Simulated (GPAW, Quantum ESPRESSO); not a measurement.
## C K-edge XANES of ZnNi3C (Pm-3m)

Aim: the C K edge of ZnNi3C (Pm-3m) by two routes, a Lanczos recursion (XSpectra) and a sum over empty bands (GPAW), to see which features are robust.

Method: core-hole supercells, plane-wave PAW LDA (first program; GPAW 26.7.0 follows as the second), in Quantum ESPRESSO 7.5.

## 1. Starting point

It takes space group Pm-3m (No. 221, cubic). The conventional cell has a = 3.766 Å, b = 3.766 Å, c = 3.766 Å, α = 90.00°, β = 90.00°, γ = 90.00°. Nearest to Zn lie 12 Ni at 2.66 Å. Nearest to Ni lie 2 C at 1.88 Å and 8 Ni at 2.66 Å and 4 Zn at 2.66 Å. Nearest to C lie 6 Ni at 1.88 Å. Farther neighbours are not listed.

## 2. The field without a hole (Quantum ESPRESSO)

The ground state comes first: it tells whether the system has a gap, which decides how the excited electron is treated.

The PAW data sets are made with ld1.x, with reconstruction data.

File scf.in:

```
&control
   calculation='scf', prefix='x', pseudo_dir='../pp', outdir='tmp', tprnfor=.true.
/
&system
   ibrav=0, nat=5, ntyp=3, nbnd=31
   ecutwfc=44, ecutrho=400
   occupations='smearing', smearing='mv', degauss=0.015
   nspin=2
   starting_magnetization(2)=0.20
/
&electrons
   conv_thr=5.0e-08, electron_maxstep=120
   mixing_beta=0.3, mixing_mode='local-TF'
/
ATOMIC_SPECIES
Zn 1.0 Zn.lda-dn-kjpaw.UPF
Ni 1.0 Ni.lda-n-kjpaw.UPF
C3 1.0 C.lda-n-kjpaw.UPF
CELL_PARAMETERS angstrom
  3.76625300 0.00000000 0.00000000
  0.00000000 3.76625300 0.00000000
  0.00000000 0.00000000 3.76625300
ATOMIC_POSITIONS crystal
Zn   0.00000000 0.00000000 0.00000000
Ni   0.50000000 0.00000000 0.50000000
Ni   0.50000000 0.50000000 0.00000000
Ni   0.00000000 0.50000000 0.50000000
C3   0.50000000 0.50000000 0.50000000
K_POINTS automatic
7 7 7 0 0 0
```

The run is started by

```bash
$ OMP_NUM_THREADS=1 mpirun --oversubscribe --bind-to none -np 4 pw.x -nk 4 -in scf.in > scf.out
```

The program printed:

```text
     [... banner and references ...]
using ibrav=0 with symmetry is DISCOURAGED, use correct ibrav instead

     G-vector sticks info
     --------------------

     Using Slab Decomposition

     bravais-lattice index     =            0
     lattice parameter (alat)  =       7.1172  a.u.
     unit-cell volume          =     360.5164 (a.u.)^3
     number of atoms/cell      =            5
     number of atomic types    =            3
     number of electrons       =        46.00
     number of Kohn-Sham states=           31
     kinetic-energy cutoff     =      44.0000  Ry
     charge density cutoff     =     400.0000  Ry
     scf convergence threshold =      5.0E-08
     mixing beta               =       0.3000
     number of iterations used =            8  local-TF  mixing
     Exchange-correlation= SLA  PZ   NOGX NOGC
                           (   1   1   0   0   0   0   0)

     celldm(1)=   7.117187  celldm(2)=   0.000000  celldm(3)=   0.000000
     celldm(4)=   0.000000  celldm(5)=   0.000000  celldm(6)=   0.000000

     crystal axes: (cart. coord. in units of alat)
               a(1) = (   1.000000   0.000000   0.000000 )
               a(2) = (   0.000000   1.000000   0.000000 )
               a(3) = (   0.000000   0.000000   1.000000 )

     reciprocal axes: (cart. coord. in units 2 pi/alat)
               b(1) = (  1.000000  0.000000  0.000000 )
               b(2) = (  0.000000  1.000000  0.000000 )
               b(3) = (  0.000000  0.000000  1.000000 )

     PseudoPot. #1 for Zn:     Pseudo is Projector augmented-wave + core cor, Zval = 12.0

     PseudoPot. #2 for Ni:     Pseudo is Projector augmented-wave + core cor, Zval = 10.0

     ../pp/C.lda-n-kjpaw.UPF
     Pseudo is Projector augmented-wave + core cor, Zval =  4.0
     Shape of augmentation charge: PSQ
     Using radial grid of 1073 points,  4 beta functions with:
                l(1) =   0
                l(2) =   0
                l(3) =   1
                l(4) =   1
     Q(r) pseudized with 0 coefficients

     atomic species   valence    mass     pseudopotential
     Zn               12.00     1.00000     Zn( 1.00)
     Ni               10.00     1.00000     Ni( 1.00)
     C3                4.00     1.00000     C ( 1.00)

     Starting magnetic structure
     atomic species   magnetization
     Zn              0.000
     Ni              0.200
     C3              0.000

     48 Sym. Ops., with inversion, found

   Cartesian axes

     site n.     atom                  positions (alat units)
         1        Zn     tau(   1) = (   0.0000000   0.0000000   0.0000000  )
         2        Ni     tau(   2) = (   0.5000000   0.0000000   0.5000000  )
         3        Ni     tau(   3) = (   0.5000000   0.5000000   0.0000000  )
         4        Ni     tau(   4) = (   0.0000000   0.5000000   0.5000000  )
         5        C3     tau(   5) = (   0.5000000   0.5000000   0.5000000  )

     number of k points=    20  Marzari-Vanderbilt smearing, width (Ry)=  0.0150
                       cart. coord. in units 2pi/alat
        k(    1) = (   0.0000000   0.0000000   0.0000000), wk =   0.0029155
        k(    2) = (   0.0000000   0.0000000   0.1428571), wk =   0.0174927
        k(    3) = (   0.0000000   0.0000000   0.2857143), wk =   0.0174927
        k(    4) = (   0.0000000   0.0000000   0.4285714), wk =   0.0174927
        k(    5) = (   0.0000000   0.1428571   0.1428571), wk =   0.0349854
[...]
k(   18) = (   0.2857143   0.2857143   0.4285714), wk =   0.0699708
        k(   19) = (   0.2857143   0.4285714   0.4285714), wk =   0.0699708
        k(   20) = (   0.4285714   0.4285714   0.4285714), wk =   0.0233236

     Dense  grid:    48693 G-vectors     FFT dimensions: (  45,  45,  45)

     Smooth grid:    14147 G-vectors     FFT dimensions: (  32,  32,  32)

     Generating pointlists ...
[...]
Davidson diagonalization with overlap
     ethr =  1.78E-09,  avg # of iterations =  4.1

     total energy              =    -798.64119354 Ry
     estimated scf accuracy    <       0.00000010 Ry

     total magnetization       =    -0.00 Bohr mag/cell
     absolute magnetization    =     0.00 Bohr mag/cell

     iteration # 13     ecut=    44.00 Ry     beta= 0.30
     Davidson diagonalization with overlap
     ethr =  2.24E-10,  avg # of iterations =  2.4

     total energy              =    -798.64119386 Ry
     estimated scf accuracy    <       0.00000008 Ry

     total magnetization       =     0.00 Bohr mag/cell
     absolute magnetization    =     0.01 Bohr mag/cell

     iteration # 14     ecut=    44.00 Ry     beta= 0.30
     Davidson diagonalization with overlap
     ethr =  1.80E-10,  avg # of iterations =  2.0

     Magnetic moment per site  (integrated on atomic sphere of radius R)
     atom   1 (R=0.292)  charge= 10.7155  magn= -0.0000
     atom   2 (R=0.206)  charge=  7.3738  magn=  0.0000
     atom   3 (R=0.206)  charge=  7.3738  magn=  0.0000
     atom   4 (R=0.206)  charge=  7.3738  magn=  0.0000
     atom   5 (R=0.206)  charge=  2.8431  magn=  0.0000

     End of self-consistent calculation

 ------ SPIN UP ------------

          k = 0.0000 0.0000 0.0000 (  1791 PWs)   bands (ev):

    -1.2812   5.2072   5.3308   5.3308   5.5098   5.5098   5.5098   8.8816
     8.8816   8.8816   9.1004   9.1004   9.1004   9.8339   9.8339  10.6957
    10.6957  11.2190  11.2190  11.2190  11.6964  11.6964  11.6964  12.0162
    15.1530  17.0140  17.0140  17.0140  18.4210  18.4210  24.4518

          k = 0.0000 0.0000 0.1429 (  1795 PWs)   bands (ev):

    -1.1447   5.2260   5.3508   5.4082   5.5046   5.5046   5.5186   8.1101
     8.5871   8.5871   9.1101   9.3248   9.3248   9.7504   9.9260  10.6950
[...]
15.2002  16.4267  17.1627  17.1627  18.5089  19.6226  23.7179

          k = 0.0000 0.0000 0.2857 (  1783 PWs)   bands (ev):

[...]
15.3342  15.9821  17.4467  17.4467  18.8006  21.7281  21.7401

          k = 0.0000 0.0000 0.4286 (  1779 PWs)   bands (ev):

[...]
15.4387  15.8320  17.5937  17.5937  19.3754  20.3372  22.2672

          k = 0.0000 0.1429 0.1429 (  1785 PWs)   bands (ev):

[...]
15.1251  16.5186  16.7220  17.3256  19.2416  20.2401  22.0529

[...]
------ SPIN DOWN ----------

[...]
k = 0.2857 0.2857 0.4286 (  1773 PWs)   bands (ev):

[...]
14.1907  14.4328  15.8978  18.0254  20.2654  21.1313  21.6918

          k = 0.2857 0.4286 0.4286 (  1777 PWs)   bands (ev):

[...]
13.8408  14.9229  15.1920  16.7345  20.6630  22.0253  22.1265

          k = 0.4286 0.4286 0.4286 (  1781 PWs)   bands (ev):

     1.2067   4.8066   4.8066   4.9219   5.6942   5.6942   6.0169   6.0774
     6.0774   7.5314   9.8740  10.1397  10.1397  10.2741  10.2741  10.3597
    10.6841  10.6841  10.8675  11.4939  11.4939  11.7845  12.1190  12.1190
    14.0692  14.0692  14.2507  15.4556  22.2174  22.5746  22.5746

     the Fermi energy is    12.4707 ev

!    total energy              =    -798.64119407 Ry
     total all-electron energy =    -12772.560141 Ry
     estimated scf accuracy    <          8.1E-09 Ry
     smearing contrib. (-TS)   =      -0.00007116 Ry
     internal energy E=F+TS    =    -798.64112291 Ry

     The total energy is F=E-TS. E is the sum of the following terms:
     one-electron contribution =     -90.29002304 Ry
     hartree contribution      =     109.91963265 Ry
     xc contribution           =    -174.08475833 Ry
     ewald contribution        =    -305.47110318 Ry
     one-center paw contrib.   =    -338.71487101 Ry

     total magnetization       =    -0.00 Bohr mag/cell
     absolute magnetization    =     0.00 Bohr mag/cell

     convergence has been achieved in  14 iterations

     Forces acting on atoms (cartesian axes, Ry/au):

     atom    1 type  1   force =     0.00000000    0.00000000    0.00000000
     atom    2 type  2   force =     0.00000000    0.00000000    0.00000000
     atom    3 type  2   force =     0.00000000    0.00000000    0.00000000
     atom    4 type  2   force =     0.00000000    0.00000000    0.00000000
     atom    5 type  3   force =     0.00000000    0.00000000    0.00000000

     Total force =     0.000000     Total SCF correction =     0.000000

     XML data file, charge density, pseudopotentials, collected wavefunctions

=------------------------------------------------------------------------------=
   JOB DONE.
=------------------------------------------------------------------------------=
```

Run time: 15 s. Hardware: 4 MPI ranks of Arm Neoverse V2, shared host; peak memory 0.13 GiB.

Absorbing atoms carry a label of their own (element plus a letter or digit), as the spectrum program needs them as separate species.

The mesh shows no gap, so the system is treated as a metal and the core electron is put at the Fermi level (neutral cell).

## 3. Spectrum without a core hole, C atom 5 (Quantum ESPRESSO)

Without a hole the spectrum is the empty density of states of the right symmetry on the absorber, weighted by matrix elements. It needs only the small cell and serves as the baseline.

The absorber has 6 Ni at 1.88 Å (octahedral, site symmetry m-3m).

File xspectra.in:

```
&input_xspectra
   calculation='xanes_dipole', edge='K'
   prefix='x', outdir='tmp', xiabs=3, xe0=12.4707
   xonly_plot=.false., x_save_file='xanes.sav'
   xniter=3000, xcheck_conv=20, xerror=0.005
   xcoordcrys=.false., xepsilon(1)=1, xepsilon(2)=0, xepsilon(3)=0
/
&plot
   xnepoint=413, xemin=-10, xemax=45, terminator=.true., cut_occ_states=.true.
   xgamma=0.4
/
&pseudos
   filecore='../C.wfc'
/
&cut_occ
   cut_desmooth=0.1, cut_stepl=0.05, cut_stepu=0.05, cut_ierror=1e-5
/
8 8 8 0 0 0
```

The run is started by

```bash
$ OMP_NUM_THREADS=1 mpirun --oversubscribe --bind-to none -np 4 xspectra.x -nk 4 -in xspectra.in > xspectra.out
```

The program printed:

```text
     [... banner and references ...]
Reading input_file

     calculation: xanes_dipole

     xepsilon  [cartesian coordinates]:   1.000000   0.000000   0.000000

     xonly_plot: FALSE
        => complete calculation: Lanczos + spectrum plot

     filecore (core-wavefunction file): ../C.wfc

     main plot parameters:
        cut_occ_states: TRUE
        gamma_mode:  constant
        -> using xgamma [eV]:  0.40
        xemin [eV]: -10.00
        xemax [eV]:  45.00
        xnepoint:  413
        xe0 [eV]:  12.470700 (energy zero read in input file)

[...]
Results of STEP 1 successfully written in x_save_file
     x_save_file name:
     ->  xanes.sav
     x_save_file version:  2

     ... End STEP 1 ...

     ... Begin STEP 2 ...

     The spectrum is calculated using the following parameters:
        xe0 [eV]:   12.4707
        the occupied states are elimintate from the spectrum
        xemin [eV]: -10.00
        xemax [eV]:  45.00
        xnepoint:  413
        constant broadening parameter [eV]:    0.400
        Core level energy [eV]:  -284.2
         (from electron binding energy of neutral atoms in X-ray data booklet)

     Cross-section successfully written in xanes.dat

     ... End STEP 2 ...

                                END JOB XSpectra
```

Elapsed: 59 s, on 4 MPI ranks; peak memory 0.13 GiB.

The C K spectrum, C atom 5, no core hole (energy from the energy zero of the input (xe0, at the border of filled and empty states); intensity scaled to a mean of 1 over the first 20 eV; the points at xe0, where the cut of filled states can leave a spike, are interpolated):

| E (eV) | intensity |
| --- | --- |
| -2.0 | 0.07 |
| -1.5 | 0.10 |
| -1.0 | 0.15 |
| -0.5 | 0.28 |
| 0.0 | 0.69 |
| 0.5 | 1.08 |
| 1.0 | 1.13 |
| 1.5 | 0.99 |
| 2.0 | 0.94 |
| 2.5 | 1.07 |
| 3.0 | 0.91 |
| 3.5 | 1.16 |
| 4.0 | 1.62 |
| 4.5 | 1.84 |
| 5.0 | 1.34 |
| 5.5 | 0.91 |
| 6.0 | 0.85 |
| 6.5 | 0.76 |
| 7.0 | 0.79 |
| 7.5 | 0.91 |
| 8.0 | 0.92 |
| 8.5 | 1.26 |
| 9.0 | 1.60 |
| 9.5 | 1.44 |
| 10.0 | 0.99 |
| 10.5 | 0.75 |
| 11.0 | 0.60 |
| 11.5 | 0.45 |
| 12.0 | 0.45 |
| 12.5 | 0.48 |
| 13.0 | 0.56 |
| 13.5 | 0.55 |
| 14.0 | 0.60 |
| 14.5 | 0.60 |
| 15.0 | 0.63 |
| 15.5 | 0.80 |
| 16.0 | 1.03 |
| 16.5 | 1.21 |
| 17.0 | 1.67 |
| 17.5 | 2.06 |
| 18.0 | 1.93 |
| 18.5 | 1.12 |
| 19.0 | 0.68 |
| 19.5 | 0.60 |
| 20.0 | 0.66 |
| 20.5 | 0.62 |
| 21.0 | 0.67 |
| 21.5 | 0.71 |
| 22.0 | 0.81 |
| 22.5 | 0.65 |
| 23.0 | 0.52 |
| 23.5 | 0.61 |
| 24.0 | 0.70 |
| 24.5 | 0.79 |
| 25.0 | 0.70 |
| 25.5 | 0.59 |
| 26.0 | 0.62 |
| 26.5 | 0.64 |
| 27.0 | 0.59 |
| 27.5 | 0.50 |
| 28.0 | 0.43 |
| 28.5 | 0.42 |
| 29.0 | 0.48 |
| 29.5 | 0.53 |
| 30.0 | 0.61 |
| 30.5 | 0.74 |
| 31.0 | 0.81 |
| 31.5 | 0.71 |
| 32.0 | 0.60 |

Main maxima below 24 eV (height): 0.7 eV (1.14), 2.5 eV (1.07), 4.4 eV (1.87), 9.1 eV (1.62), 17.8 eV (2.11) and 21.9 eV (0.83). A K edge sees empty p states; the first features are C p mixed into the empty d states of the Ni neighbours, and the broad ones above probably into the cations' higher empty bands.

## 4. Another broadening

The final state's lifetime shortens with energy, so measured features broaden above the edge; the saved Lanczos coefficients are redrawn with a width that grows.

File xspectra_plot.in:

```
&input_xspectra
   calculation='xanes_dipole', edge='K'
   prefix='x', outdir='tmp', xiabs=3, xe0=12.4707
   xonly_plot=.true., x_save_file='xanes.sav'
   xniter=3000, xcheck_conv=20, xerror=0.005
   xcoordcrys=.false., xepsilon(1)=1, xepsilon(2)=0, xepsilon(3)=0
/
&plot
   xnepoint=413, xemin=-10, xemax=45, terminator=.true., cut_occ_states=.true.
   gamma_mode='variable', gamma_energy(1)=4, gamma_energy(2)=25, gamma_value(1)=0.3, gamma_value(2)=2.5
/
&pseudos
   filecore='../C.wfc'
/
&cut_occ
   cut_desmooth=0.1, cut_stepl=0.05, cut_stepu=0.05, cut_ierror=1e-5
/
8 8 8 0 0 0
```

The run is started by

```bash
$ OMP_NUM_THREADS=1 xspectra.x -in xspectra_plot.in > xspectra_plot.out
```

The program printed:

```text
     [... banner and references ...]
Reading input_file
     -------------------------------------------------------------------------

     calculation: xanes_dipole

     xonly_plot: TRUE
        => only the spectrum plot

     main plot parameters:
        cut_occ_states: TRUE
        gamma_mode:  variable
        -> first, constant up to point ( 4.00, 0.30) [eV]
        -> then, linear up to point (25.00, 2.50) [eV]
        -> finally, constant up to xemax
        xemin [eV]: -10.00
        xemax [eV]:  45.00
        xnepoint:  413
[...]
xemin [eV]: -10.00
        xemax [eV]:  45.00
        xnepoint:  413
        energy-dependent broadening parameter:
         -> first, constant up to point ( 4.00, 0.30) [eV]
         -> then, linear up to point (25.00, 2.50) [eV]
         -> finally, constant up to xemax
        Core level energy [eV]:  -284.2
         (from electron binding energy of neutral atoms in X-ray data booklet)

     Cross-section successfully written in xanes.dat

     -------------------------------------------------------------------------
                                END JOB XSpectra
     -------------------------------------------------------------------------
[key lines of the parts left out:]
Fermi level [eV]:  12.7463
```

Elapsed: 8 s, on 1 MPI rank; peak memory 0.1 GiB.

With a Lorentzian half width 0.3 eV up to 4 eV, rising linearly to 2.5 eV at 25 eV, the maxima are 0.7 eV (1.27), 2.5 eV (1.18), 4.4 eV (2.04), 9.0 eV (1.30) and 17.4 eV (1.19).

## 5. Supercell without a hole, the energy reference (Quantum ESPRESSO)

The photon energy needs a difference of total energies, so the cell and mesh of the coming hole run are first run without a hole.

File scf.in:

```
&control
   calculation='scf', prefix='x', pseudo_dir='../pp', outdir='tmp', tprnfor=.true.
/
&system
   ibrav=0, nat=10, ntyp=3, nbnd=63
   ecutwfc=44, ecutrho=400
   occupations='smearing', smearing='mv', degauss=0.015
   nspin=2
   starting_magnetization(2)=0.20
/
&electrons
   conv_thr=1.0e-07, electron_maxstep=120
   mixing_beta=0.3, mixing_mode='local-TF'
/
ATOMIC_SPECIES
Zn 1.0 Zn.lda-dn-kjpaw.UPF
Ni 1.0 Ni.lda-n-kjpaw.UPF
C 1.0 C.lda-n-kjpaw.UPF
CELL_PARAMETERS angstrom
  3.76625300 0.00000000 3.76625300
  0.00000000 3.76625300 3.76625300
  0.00000000 -3.76625300 3.76625300
ATOMIC_POSITIONS crystal
Zn   0.00000000 0.00000000 0.00000000
Zn   0.00000000 0.50000000 0.50000000
Ni   0.50000000 0.00000000 0.00000000
Ni   0.50000000 0.50000000 0.50000000
Ni   0.50000000 0.00000000 0.50000000
Ni   0.50000000 0.50000000 0.00000000
Ni   0.00000000 0.50000000 0.00000000
Ni   0.00000000 0.00000000 0.50000000
C    0.50000000 0.25000000 0.75000000
C    0.50000000 0.75000000 0.25000000
K_POINTS automatic
7 7 7 0 0 0
```

The run is started by

```bash
$ OMP_NUM_THREADS=1 mpirun --oversubscribe --bind-to none -np 4 pw.x -nk 4 -in scf.in > scf.out
```

The program printed:

```text
     [... banner and references ...]
[banner, memory and clock lines left out]
Found identity + (  0.0000 -0.5000 -0.5000) symmetry
     This is a supercell, fractional translations are disabled
     using ibrav=0 with symmetry is DISCOURAGED, use correct ibrav instead

     G-vector sticks info

     bravais-lattice index     =            0
     lattice parameter (alat)  =      10.0652  a.u.
[...]
atom    2 type  1   force =     0.00000000    0.00000000    0.00000000
     atom    3 type  2   force =    -0.00000000    0.00000000    0.00000000
[...]
atom    9 type  3   force =     0.00000000    0.00000000    0.00000000
     atom   10 type  3   force =     0.00000000   -0.00000000   -0.00000000

     Total force =     0.000000     Total SCF correction =     0.000000

     XML data file, charge density, pseudopotentials, collected wavefunctions
[key lines of the parts left out:]
!    total energy              =   -1597.28280384 Ry
total magnetization       =     0.00 Bohr mag/cell
the Fermi energy is    12.4715 ev
convergence has been achieved in  14 iterations
```

Run time: 80 s. Hardware: 4 MPI ranks; peak memory 0.26 GiB; 5.3 min of CPU time.

Reference energy: -347559.073 eV with the cores included.

(Continued in part 2 of 4.)

[Banner, clock and machine lines of the logs are left out without a mark of their own.]

[Logs are printed without paths, hosts, clocks, repeated set-up lines and the standing remarks that a program may print on its own settings, such as how far it seeks lower states.]

[Hosts, paths, dates, database ids (printed as entryN), source tags and the programs' standing remarks are cut or masked in the printed files.]

[Lists of maxima count a maximum above −3 eV only where it reaches 4 % of the highest in the window and stands out from its surroundings by 2 % of it (1.5 % where it reaches 55 %); shoulders and weaker maxima are passed over, and of the rest the first, up to two pre-edge ones and the few strongest are named.]
